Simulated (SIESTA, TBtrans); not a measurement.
# Green-function transport: 2 layers of MgO(001) between Fe(100) leads (relaxed at zero bias, lead layers held), part 2 of 2

Which level of theory is enough for the transmission of 2 layers of MgO(001) between Fe(100) leads (relaxed at zero bias, lead layers held)? The current runs along the third cell vector; the first and last atoms are layers of the leads.

SIESTA 5.4.2 and TBtrans 5.4.2; PBE, numerical atomic orbitals (DZP), PseudoDojo norm-conserving files converted to PSML; other levels are named step by step (the session's first sound run).

So far. Step 3 (Bulk run of the lead): SIESTA lists orbital radii in bohr. The longest on the lead's atoms, 6.58 bohr, is 3.48 Å, so two such orbitals overlap up to 6.96 Å; the nearest atoms of layers two apart are 10.11 Å apart. The projectors of the pseudopotentials let the Hamiltonian reach a little farther than the overlap. Step 4 (The junction at zero bias, case PBE, DZP, periodic): This run is periodic; the leads' self-energies come in only at the next step.

### 5. Transmission at zero bias, case PBE, DZP, periodic

This step: PBE, numerical atomic orbitals (DZP), PseudoDojo norm-conserving files converted to PSML; Hamiltonian of the periodic cell between leads' self-energies (TBtrans 5.4.2).

With the Hamiltonian fixed, the transmission follows on an energy grid along the real axis; no further self-consistency is needed.

TBT.fdf reads:

```
TS.Voltage 0 eV
TBT.HS DEV.TSHS
%block TBT.k
  18 0 0 0.0
  0 18 0 0.0
  0 0 1 0.0
%endblock TBT.k
%block TBT.Contour.line
  from -1.02 eV to 1.02 eV
  delta 0.04 eV
  method mid-rule
%endblock TBT.Contour.line
TBT.T.Bulk true
TBT.DOS.Gf true
TBT.T.Eig 0
TBT.Elecs.Eta 0.0001 eV
%include DEV.fdf
```

The run is started by

```bash
$ OMP_NUM_THREADS=1 mpirun -n 4 tbtrans TBT.fdf > periodic.tbt0.out
```

The job ended after 15 min (4 MPI ranks of Intel Xeon Platinum 8259CL at 2.50GHz (Skylake/Cascade Lake), shared host; peak memory 0.31 GiB).

This step gave:

* transmission of spin up: 0.06670
* transmission of spin down: 0.04860
* open channels, spin up: 1.942
* open channels, spin down: 0.8695
* conductance: 0.05052 G₀
* conductance per area: 4.89e13 S/m²

Each spin. The transmission by energy, zero at the Fermi level:

```
energy (eV)      up     down
     -1.000  0.0764  0.00702
     -0.960  0.0784  0.00712
     -0.920  0.0771  0.00908
     -0.800  0.0762   0.0388
     -0.720  0.0763   0.0469
     -0.600  0.0731   0.0293
     -0.520  0.0713   0.0153
     -0.440  0.0704  0.00867
     -0.320  0.0706  0.00529
     -0.240  0.0716  0.00399
     -0.160  0.0682  0.00290
     -0.040  0.0673   0.0351
      0.000  0.0667   0.0486
      0.040  0.0667   0.0236
      0.160  0.0663   2.6e-4
      0.240  0.0664   1.6e-4
      0.320  0.0666   1.8e-4
      0.440  0.0666   2.8e-4
      0.520  0.0667   4.2e-4
      0.600  0.0667  0.00174
      0.720  0.0662  0.00244
      0.800  0.0655  0.00870
      0.920  0.0653  0.00706
      1.000  0.0645   0.0122
```

At the mean Fermi level; k in fractions of b1, b2. Transmission by k, spin up, the first 40 of 164 rows:

```
      k1       k2    weight         t
 -0.4444        0  0.006173   0.02123
 -0.3889        0  0.006173  0.007999
 -0.3333        0  0.006173   1.17e-4
 -0.2778        0  0.006173   0.02384
 -0.2222        0  0.006173    0.1163
 -0.1667        0  0.006173    0.3094
 -0.1111        0  0.006173     0.567
-0.05556        0  0.006173    0.7652
       0        0  0.003086    0.8305
     0.5        0  0.003086   4.12e-9
 -0.4444  0.05556  0.006173   0.01665
 -0.3889  0.05556  0.006173   0.00824
 -0.3333  0.05556  0.006173   6.64e-4
 -0.2778  0.05556  0.006173   0.01927
 -0.2222  0.05556  0.006173   0.09643
 -0.1667  0.05556  0.006173    0.2614
 -0.1111  0.05556  0.006173    0.4967
-0.05556  0.05556  0.006173    0.6956
       0  0.05556  0.006173    0.7652
 0.05556  0.05556  0.006173    0.6956
  0.1111  0.05556  0.006173    0.4967
  0.1667  0.05556  0.006173    0.2614
  0.2222  0.05556  0.006173   0.09643
  0.2778  0.05556  0.006173   0.01927
  0.3333  0.05556  0.006173   6.64e-4
  0.3889  0.05556  0.006173   0.00824
  0.4444  0.05556  0.006173   0.01665
     0.5  0.05556  0.006173   3.10e-9
 -0.4444   0.1111  0.006173  0.006401
 -0.3889   0.1111  0.006173  0.003721
 -0.3333   0.1111  0.006173   2.43e-4
 -0.2778   0.1111  0.006173  0.006707
 -0.2222   0.1111  0.006173   0.04836
 -0.1667   0.1111  0.006173    0.1516
 -0.1111   0.1111  0.006173    0.3221
-0.05556   0.1111  0.006173    0.4967
       0   0.1111  0.006173     0.567
 0.05556   0.1111  0.006173    0.4967
  0.1111   0.1111  0.006173    0.3221
  0.1667   0.1111  0.006173    0.1516
```

Mulliken DOS an atom, spin up over height of the atomic layer and energy from the Fermi level.

Ten even steps from '0' (0.02 states/eV) to '9' (1.48 states/eV), each cell a mean:
```
100001
100001
100001
000000
000000
000000
000000
000000
100001
100001
200002
310013
310013
410014
410014
510015
520025
620026
620026
730037
830038
940049
```
Columns: height of the atomic layer (Å) from 9.19 to 18.5 (not evenly spaced); rows upwards: energy from the Fermi level (eV) from -1 to 1.

At the mean Fermi level; k in fractions of b1, b2. Transmission by k, spin down, the first 40 of 164 rows:

```
      k1       k2    weight         t
 -0.4444        0  0.006173   0.01387
 -0.3889        0  0.006173   1.75e-7
 -0.3333        0  0.006173   1.95e-6
 -0.2778        0  0.006173   1.34e-5
 -0.2222        0  0.006173   7.00e-5
 -0.1667        0  0.006173   1.03e-4
 -0.1111        0  0.006173   1.16e-4
-0.05556        0  0.006173   1.63e-4
       0        0  0.003086   4.08e-4
     0.5        0  0.003086   0.01817
 -0.4444  0.05556  0.006173   0.03299
 -0.3889  0.05556  0.006173    0.1245
 -0.3333  0.05556  0.006173   0.05999
 -0.2778  0.05556  0.006173    0.3769
 -0.2222  0.05556  0.006173   1.09e-4
 -0.1667  0.05556  0.006173   1.79e-5
 -0.1111  0.05556  0.006173   8.32e-5
-0.05556  0.05556  0.006173   1.81e-4
       0  0.05556  0.006173   1.63e-4
 0.05556  0.05556  0.006173   1.81e-4
  0.1111  0.05556  0.006173   8.32e-5
  0.1667  0.05556  0.006173   1.79e-5
  0.2222  0.05556  0.006173   1.09e-4
  0.2778  0.05556  0.006173    0.3769
  0.3333  0.05556  0.006173   0.05999
  0.3889  0.05556  0.006173    0.1245
  0.4444  0.05556  0.006173   0.03299
     0.5  0.05556  0.006173   0.02687
 -0.4444   0.1111  0.006173   1.83e-7
 -0.3889   0.1111  0.006173    0.9229
 -0.3333   0.1111  0.006173    0.4183
 -0.2778   0.1111  0.006173  0.004831
 -0.2222   0.1111  0.006173   1.04e-5
 -0.1667   0.1111  0.006173   7.82e-5
 -0.1111   0.1111  0.006173   1.05e-5
-0.05556   0.1111  0.006173   8.32e-5
       0   0.1111  0.006173   1.16e-4
 0.05556   0.1111  0.006173   8.32e-5
  0.1111   0.1111  0.006173   1.05e-5
  0.1667   0.1111  0.006173   7.82e-5
```

Mulliken DOS an atom, spin down over height of the atomic layer and energy from the Fermi level.

log10 of the mean of each cell in states/eV. Values, 12 rows by 6 columns:
```
-0.5 -0.4 -2.0 -2.0 -0.4 -0.5
-0.8 -0.5 -2.2 -2.2 -0.5 -0.8
-1.1 -0.6 -2.4 -2.4 -0.6 -1.1
-1.2 -0.5 -2.5 -2.5 -0.5 -1.2
-0.9 -0.2 -2.1 -2.1 -0.2 -0.9
-0.3  0.6 -0.9 -1.0  0.5 -0.3
-0.6 -0.2 -1.9 -1.9 -0.2 -0.6
-0.4 -0.4 -2.0 -2.0 -0.4 -0.4
-0.3 -0.3 -1.9 -1.9 -0.3 -0.3
-0.1 -0.2 -1.7 -1.7 -0.2 -0.1
 0.0 -0.1 -1.6 -1.6 -0.1  0.0
-0.1 -0.2 -1.7 -1.7 -0.2 -0.1
```
Columns: height of the atomic layer (Å) from 9.19 to 18.5 (not evenly spaced); rows upwards: energy from the Fermi level (eV) from -1 to 1.

Each spin. Table of open channels of the lead by energy, zero at the Fermi level:

```
energy (eV)     up   down
     -1.000   2.66   2.23
     -0.920   2.83   2.31
     -0.880   2.70   2.38
     -0.800   2.56   2.68
     -0.720   2.35   2.63
     -0.640   2.35   2.51
     -0.600   2.30   2.44
     -0.520   2.32   2.23
     -0.440   2.16   1.94
     -0.360   2.26   1.73
     -0.320   2.18   1.57
     -0.240   2.21   1.15
     -0.160   2.18   1.09
     -0.120   2.10  0.980
     -0.040   2.05  0.870
      0.000   1.94  0.870
      0.040   1.86  0.845
      0.120   1.56  0.808
      0.160   1.43  0.808
      0.240   1.21  0.783
      0.320   1.07  0.796
      0.360  0.978  0.820
      0.440  0.978  0.882
      0.520   1.05  0.814
      0.600   1.10   1.01
      0.640   1.10   1.07
      0.720   1.10   1.16
      0.800   1.10   1.23
      0.880   1.11   1.57
      0.920   1.13   1.59
      1.000   1.13   1.90
```

Each spin; device region. Table of density of states by energy, zero at the Fermi level; read off at these points; values in states/eV:

```
energy (eV)     up   down
     -1.000   4.88   3.12
     -0.960   4.29   3.06
     -0.880   3.57   3.20
     -0.840   3.29   3.50
     -0.800   3.19   3.49
     -0.720   2.93   3.48
     -0.680   2.75   3.15
     -0.640   2.66   2.95
     -0.560   2.78   2.69
     -0.520   2.42   2.70
     -0.440   2.20   2.21
     -0.400   2.20   2.04
     -0.360   2.18   1.97
     -0.280   2.10   1.67
     -0.240   2.25   1.43
     -0.200   1.85   1.45
     -0.120   1.65   1.42
     -0.080   1.54   1.54
     -0.040   1.39   2.15
      0.000   1.25   2.91
      0.040   1.14   5.38
      0.080  0.981   26.8
      0.120  0.841   1.10
      0.200  0.648   3.96
      0.240  0.634  0.741
      0.280  0.670   1.13
      0.360  0.623  0.712
      0.400  0.620  0.693
      0.440  0.622  0.656
      0.520  0.653  0.645
      0.560  0.683  0.675
      0.640  0.702  0.768
      0.680  0.702  0.813
      0.720  0.708  0.869
      0.800  0.734  0.968
      0.840  0.745   1.07
      0.880  0.736   1.21
      0.960  0.719   1.56
      1.000  0.761   1.77
```

The conductance is 0.0505 G0. That is a thermal mean; T at the Fermi level itself gives 0.0576 G0, and T(E) is not smooth near it. By hand: With G0 = 2e²/h = 77.48 µS, G = 0.0505 × 77.48 µS = 3.91 µS, a resistance of 255 kΩ a cell. Per area that is a resistance of 0.0205 Ω µm².

### 6. Self-consistent junction, 0 V, case basis SZP

This step: PBE, numerical atomic orbitals (SZP), PseudoDojo norm-conserving files converted to PSML; periodic run of the junction (SIESTA 5.4.2).

Changed here: basis SZP. A smaller basis is cheaper as a rule and a larger one more complete; the conductance shows what that is worth. The electrode was run again at this level first.

DEV.fdf reads:

```
SystemLabel DEV
NumberOfAtoms 20
NumberOfSpecies 3
%block ChemicalSpeciesLabel
  1 26 Fe
  2 8 O
  3 12 Mg
%endblock ChemicalSpeciesLabel
LatticeConstant 1.0 Ang
%block LatticeVectors
  2.830000 0.000000 0.000000
  0.000000 2.830000 0.000000
  0.000000 0.000000 27.645000
%endblock LatticeVectors
AtomicCoordinatesFormat Ang
%block AtomicCoordinatesAndAtomicSpecies
  0.000000 0.000000 0.707500 1
  1.415000 1.415000 2.122500 1
  0.000000 0.000000 3.537500 1
  1.415000 1.415000 4.952500 1
  0.000000 0.000000 6.367500 1
  1.415000 1.415000 7.782500 1
  0.000000 0.000000 9.193637 1
  1.415000 1.415000 10.522327 1
  1.415000 1.415000 12.744628 2
  0.000000 0.000000 12.683281 3
  -0.000000 0.000000 14.899621 2
  1.415000 1.415000 14.962882 3
  0.000000 0.000000 17.122607 1
  1.415000 1.415000 18.451752 1
  0.000000 0.000000 19.862500 1
  1.415000 1.415000 21.277500 1
  0.000000 0.000000 22.692500 1
  1.415000 1.415000 24.107500 1
  0.000000 0.000000 25.522500 1
  1.415000 1.415000 26.937500 1
%endblock AtomicCoordinatesAndAtomicSpecies
%block DM.InitSpin
  1 2.50
  2 2.50
  3 2.50
  4 2.50
  5 2.50
  6 2.50
  7 2.50
  8 2.50
  13 2.50
  14 2.50
  15 2.50
  16 2.50
  17 2.50
  18 2.50
  19 2.50
  20 2.50
%endblock DM.InitSpin
XC.Functional GGA
XC.Authors PBE
PAO.BasisSize SZP
PAO.EnergyShift 0.01 Ry
PAO.SplitNorm 0.15
Mesh.Cutoff 300 Ry
ElectronicTemperature 300 K
Spin polarized
MaxSCFIterations 200
SCF.MustConverge true
SCF.DM.Tolerance 0.0001
SCF.H.Tolerance 0.001 eV
SCF.Mixer.Method Pulay
SCF.Mixer.Weight 0.05
SCF.Mixer.History 10
WriteMullikenPop 1
%block kgrid.MonkhorstPack
  10 0 0 0.0
  0 10 0 0.0
  0 0 2 0.0
%endblock kgrid.MonkhorstPack
%block TS.Elecs
  Left
  Right
%endblock TS.Elecs
%block TS.Elec.Left
  HS ELEC.TSHS
  DM-init bulk
  chemical-potential Left
  semi-inf-direction -A3
  electrode-position 1
  bulk true
  Eta 0.0001 eV
  Out-of-core true
  tbt.Out-of-core false
%endblock TS.Elec.Left
%block TS.Elec.Right
  HS ELEC.TSHS
  DM-init bulk
  chemical-potential Right
  semi-inf-direction +A3
  electrode-position end -1
  bulk true
  Eta 0.0001 eV
  Out-of-core true
  tbt.Out-of-core false
%endblock TS.Elec.Right
%block TS.ChemPots
  Left
  Right
%endblock TS.ChemPots
%block TS.ChemPot.Left
  mu V/2
  contour.eq
    begin
      C-Left
      T-Left
    end
%endblock TS.ChemPot.Left
%block TS.Contour.C-Left
  part circle
  from -110.0 eV + V/2 to -10 kT + V/2
  points 40
  method g-legendre
%endblock TS.Contour.C-Left
%block TS.Contour.T-Left
  part tail
  from prev to inf
  points 10
  method g-fermi
%endblock TS.Contour.T-Left
%block TS.ChemPot.Right
  mu -V/2
  contour.eq
    begin
      C-Right
      T-Right
    end
%endblock TS.ChemPot.Right
%block TS.Contour.C-Right
  part circle
  from -110.0 eV - V/2 to -10 kT - V/2
  points 40
  method g-legendre
%endblock TS.Contour.C-Right
%block TS.Contour.T-Right
  part tail
  from prev to inf
  points 10
  method g-fermi
%endblock TS.Contour.T-Right
TS.Elecs.Neglect.Principal true
TS.Contours.Eq.Pole 2.5 eV
%block TS.Contours.nEq
  neq
%endblock TS.Contours.nEq
%block TS.Contour.nEq.neq
  part line
  from -|V|/2 - 5 kT to |V|/2 + 5 kT
  delta 0.02 eV
  method mid-rule
%endblock TS.Contour.nEq.neq
Diag.ParallelOverK true
SaveElectrostaticPotential true
DM.UseSaveDM true
SolutionMethod diagon
TS.HS.Save true
```

The run is started by

```bash
$ OMP_NUM_THREADS=1 mpirun -n 4 siesta DEV.fdf > szp.scf0.out
```

The job ended after 6.9 min (4 MPI ranks; peak memory 0.97 GiB).

This step gave:

- free energy: -58678.5468 eV
- Fermi energy: -3.852 eV
- orbitals: 242

Mulliken moment by atom:

```
atom  Mulliken moment (μB)
 Fe1                  2.13
 Fe2                  2.14
 Fe3                  2.17
 Fe4                  2.17
 Fe5                  2.18
 Fe6                  2.31
 Fe7                  2.29
 Fe8                  3.06
  O9                  0.05
Mg10                 -0.07
 O11                  0.05
Mg12                 -0.07
Fe13                  3.06
Fe14                  2.29
Fe15                  2.31
Fe16                  2.17
Fe17                  2.17
Fe18                  2.17
Fe19                  2.14
Fe20                  2.13
```

The largest force on an atom between the electrode layers is 0.42 eV/Å.

### 7. T(E) at 0 V, case basis SZP

This step: PBE, numerical atomic orbitals (SZP), PseudoDojo norm-conserving files converted to PSML; Hamiltonian of the periodic cell between leads' self-energies (TBtrans 5.4.2).

TBT.fdf is that of step 5.

The run is started by

```bash
$ OMP_NUM_THREADS=1 mpirun -n 4 tbtrans TBT.fdf > szp.tbt0.out
```

The job ended after 6.4 min (4 MPI ranks; peak memory 0.28 GiB).

Numbers from this step:

```yaml
transmission_of_spin_up: 0.06956
transmission_of_spin_down: 0.04245
open_channels_spin_up: 2.047
open_channels_spin_down: 0.6721
conductance: 0.05295 G₀
conductance_per_area: 5.12e13 S/m²
```

Each spin. Transmission against energy, zero at the Fermi level:

```
energy (eV)      up     down
     -1.000  0.0981   0.0301
     -0.960   0.100   0.0294
     -0.920   0.100   0.0282
     -0.880  0.0966   0.0283
     -0.800  0.0935   0.0350
     -0.760   0.101   0.0395
     -0.720  0.0896   0.0379
     -0.640  0.0859   0.0339
     -0.600  0.0845   0.0282
     -0.520  0.0800   0.0143
     -0.440  0.0787  0.00549
     -0.400  0.0828  0.00366
     -0.360  0.0775  0.00258
     -0.320   0.111  0.00196
     -0.240  0.0741  0.00123
     -0.160  0.0722  0.00204
     -0.120  0.0711  0.00682
     -0.040  0.0697   0.0657
      0.000  0.0696   0.0424
      0.040  0.0688   0.0130
      0.120  0.0673   4.8e-4
      0.160  0.0671  0.00608
      0.240  0.0665   5.7e-4
      0.320  0.0663   7.2e-4
      0.360  0.0663   8.8e-4
      0.440  0.0663  0.00142
      0.520  0.0661  0.00165
      0.600  0.0658  0.00388
      0.640  0.0654  0.00198
      0.720  0.0654  0.00182
      0.800  0.0647  0.00388
      0.880  0.0647  0.00509
      0.920  0.0647  0.00701
      1.000  0.0643   0.0209
```

The conductance is 0.0529 G0, 4.8 % over that of the case PBE, DZP, periodic. Per area that is a resistance of 0.0195 Ω µm².

### 8. The ladder of levels

This step: transmission of one junction over levels of basis, functional and code, with cost (SIESTA post-processed).

The levels are set side by side. They share one geometry, unless a row names other leads, so they differ by the settings that each row names.

Times from shared hosts. Ladder, by row:

```
             level  program  T at E_F, sum over listed spins  conductance (G0)  r.m.s. of T(E) from the first row  core-minutes, all zero-bias steps
PBE, DZP, periodic  TBtrans                           0.1153           0.05052                                  0                              110.6
         basis SZP  TBtrans                            0.112           0.05295                            0.01632                              58.44
```

1e-10 stands for smaller values and for energies where a level's lead has no channel. Transmission against energy, zero at the Fermi level:

```
energy (eV)  PBE, DZP, periodic  basis SZP
     -1.000              0.0835      0.128
     -0.920              0.0861      0.129
     -0.800               0.115      0.128
     -0.720               0.123      0.127
     -0.600               0.102      0.113
     -0.520              0.0866     0.0943
     -0.440              0.0790     0.0842
     -0.320              0.0758      0.113
     -0.240              0.0756     0.0754
     -0.160              0.0711     0.0743
     -0.040               0.102      0.135
      0.000               0.115      0.112
      0.040              0.0903     0.0818
      0.080               0.114     0.0847
      0.160              0.0666     0.0732
      0.240              0.0666     0.0671
      0.320              0.0668     0.0671
      0.440              0.0669     0.0677
      0.520              0.0671     0.0678
      0.600              0.0685     0.0696
      0.720              0.0686     0.0672
      0.800              0.0742     0.0686
      0.920              0.0724     0.0717
      1.000              0.0767     0.0853
```

### 9. Outcome

```json
{
  "conductance, PBE, DZP, periodic": "0.0505 G₀",
  "conductance, basis SZP": "0.0529 G₀",
  "largest force component left on a free atom in the relaxation shown, at its settings": "0.0827 eV/Å"
}
```

What this shows: The conductance is 0.0505 G0 by PBE, DZP, periodic and spans 0.0505 (PBE, DZP, periodic) to 0.0529 G0 (basis SZP) over the 2 levels of the ladder counted here; side tests aren't counted. So the choice hardly matters here. In the case PBE, DZP, periodic the junction passes 3.6 % of what the lead's channels allow. Its spin polarisation (up − down)/(up + down) at the Fermi level is 16 %, and it runs from 16 to 81 % within 0.08 eV. Among rungs that give a conductance the cost spans 58 to 111 core-minutes on shared hosts, where costs within about 30 % count as alike and the number of cycles enters too; among the ladder's rungs the cheapest within 10 % of the conductance by PBE, DZP, periodic is basis SZP, a match at the Fermi level that need not hold over the whole curve. In the case basis SZP T(E), summed over spins, doesn't run one way near the Fermi level; it lies from 0.082 to 0.14 within 0.08 eV. The transverse mesh and the energy step were not refined, so the conductance is not shown to be converged. The barrier is strained to the lead's lattice, with one termination and registry; semilocal functionals give it too small a gap. Of the session's 8 records, 1 is not shown: repeated electrode runs and relaxations, cycles of the same form as earlier ones, some side tests of settings, or summaries that rest on unsound runs.

[Logs are printed without paths, hosts, clocks, repeated set-up lines and the standing remarks that a program may print on its own settings, such as how far it seeks lower states.]

[Hosts, paths, dates, database ids (printed as entryN), source tags and the programs' standing remarks are cut or masked in the printed files.]
